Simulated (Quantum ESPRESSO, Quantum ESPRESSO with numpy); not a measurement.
# KLiH2 (invented, alpha-NaFeO2 type): |S| of electrons against n = N_ionised, fitted and tested on a withheld row

System: KLiH2 (invented, alpha-NaFeO2 type), 1 Li, 1 K and 2 H in the cell, space group R-3m. Cell as run: a = 5.969, b = 5.969, c = 5.969 Å, angles 32.2, 32.2, 32.2°, 4 atoms. From the study “What limits the mobility in KLiH2 (invented, alpha-NaFeO2 type)”.

Method: DFT LDA, scalar-relativistic, plane waves, GBRV ultrasoft pseudopotentials (Quantum ESPRESSO 7.5). Settings shared by all rows: cutoff 45 Ry, fixed occupations. The continuum model cannot tell whether a carrier traps itself on a few atoms, as holes do in many halides and oxides. Two models stand side by side: the polaron model dresses the carrier and counts polar modes alone, while the relaxation-time model keeps the bare mass and adds acoustic and impurity scattering, so their mobilities need not agree. Hellwarth's formula also reads low where kT is well under the phonon energy, by about 3kT/2ħω. These are closed-form models on parabolic, isotropic bands, good for trends.

Parabolic valleys; elastic rates added, polar scattering with in-scattering (Rode's ladder).

The table, with one value held back:

| n = N_ionised (cm⁻³) | \|S\| of electrons (μV/K) |
| --- | --- |
| 1.000e15 | 972 |
| 1.000e16 | ? |
| 1.000e17 | 578 |
| 1.000e18 | 389 |
| 1.000e19 | 200 |
| 1.000e20 | 55 |

What |S| of electrons should the row at n = N_ionised = 1.000e16 cm⁻³ hold? Fit a suitable law to the other rows.

**Law.** For a non-degenerate semiconductor the Seebeck coefficient moves by (k/e) ln 10 = 198 μV/K for each decade of carriers, a straight line in log10 n. Only rows with |S| over 200 μV/K (a picked bound, near the onset of degeneracy) and past any maximum of |S| are used. In symbols, S = c0 + c1 log10 n, with |S| of electrons in μV/K.

**Fit.** Least squares on 3 rows: the means are 16.6667 for log10 n and 646.333 for the value; the sums about the means are Sxx = 4.66667 and Sxy = -908.667. So c1 = Sxy/Sxx = -194.71 and c0 = 646.333 − c1 × 16.6667 = 3891.57.

| n = N_ionised (cm⁻³) | log10 n | computed | fit | computed − fit |
| --- | --- | --- | --- | --- |
| 1.000e15 | 15 | 972 | 970.9 | 1.1 |
| 1.000e17 | 17 | 578 | 581.5 | -3.5 |
| 1.000e18 | 18 | 389 | 386.8 | 2.2 |

The slope is -195 μV/K a decade, 98 % of the non-degenerate 198.

**Prediction.** At n = N_ionised = 1.000e16 cm⁻³, log10 n = 16, so the law predicts 776.2 μV/K. The computed value is 774 μV/K, 2.2 below the prediction (0.3 % of it). The row lies between fitted rows, so this is an interpolation.

Wall times in the study that this comes from, which may hold more runs than are used here (LDA, KLiH2, 4 atoms, cutoff 45 Ry), on shared hosts:

| program | run | k-mesh | dense mesh | hardware | runs | wall time |
| --- | --- | --- | --- | --- | --- | --- |
| Quantum ESPRESSO's pw.x | SCF | 6×6×6 | – | 4 MPI ranks of Arm Neoverse V2 | 1 | 7.5 s |
| Quantum ESPRESSO's pw.x | cell relaxation | 9×9×9 | – | 4 MPI ranks of Arm Neoverse V2 | 1 | 5.6 min |
| Quantum ESPRESSO's pw.x | SCF | 9×9×9 | – | 4 MPI ranks of Arm Neoverse V2 | 1 | 28 s |
| Quantum ESPRESSO's pw.x | states at fixed density | 12×12×12 | 12×12×12 | 4 MPI ranks of Arm Neoverse V2 | 1 | 56 s |
| Quantum ESPRESSO's pw.x | bands at fixed density | – | – | 4 MPI ranks of Arm Neoverse V2 | 8 | 3.7 to 67 s each |
| Quantum ESPRESSO's pw.x | relaxation of atoms | 6×6×6 | – | 4 MPI ranks of Arm Neoverse V2 | 6 | 30 to 84 s each |
| Quantum ESPRESSO's ph.x | phonons by linear response | 9×9×9 | – | 4 MPI ranks of Arm Neoverse V2 | 1 | 9.2 min |
| Quantum ESPRESSO's dynmat.x | zone-centre modes, IR and Raman | 9×9×9 | – | 1 thread of Arm Neoverse V2 | 3 | 0.46 to 0.47 s each |

Each time is that of one step. Some steps read the files of earlier runs, which need not all be listed here.

[Hosts, paths, dates, database ids (printed as entryN), source tags and the programs' standing remarks are cut or masked in the printed files.]
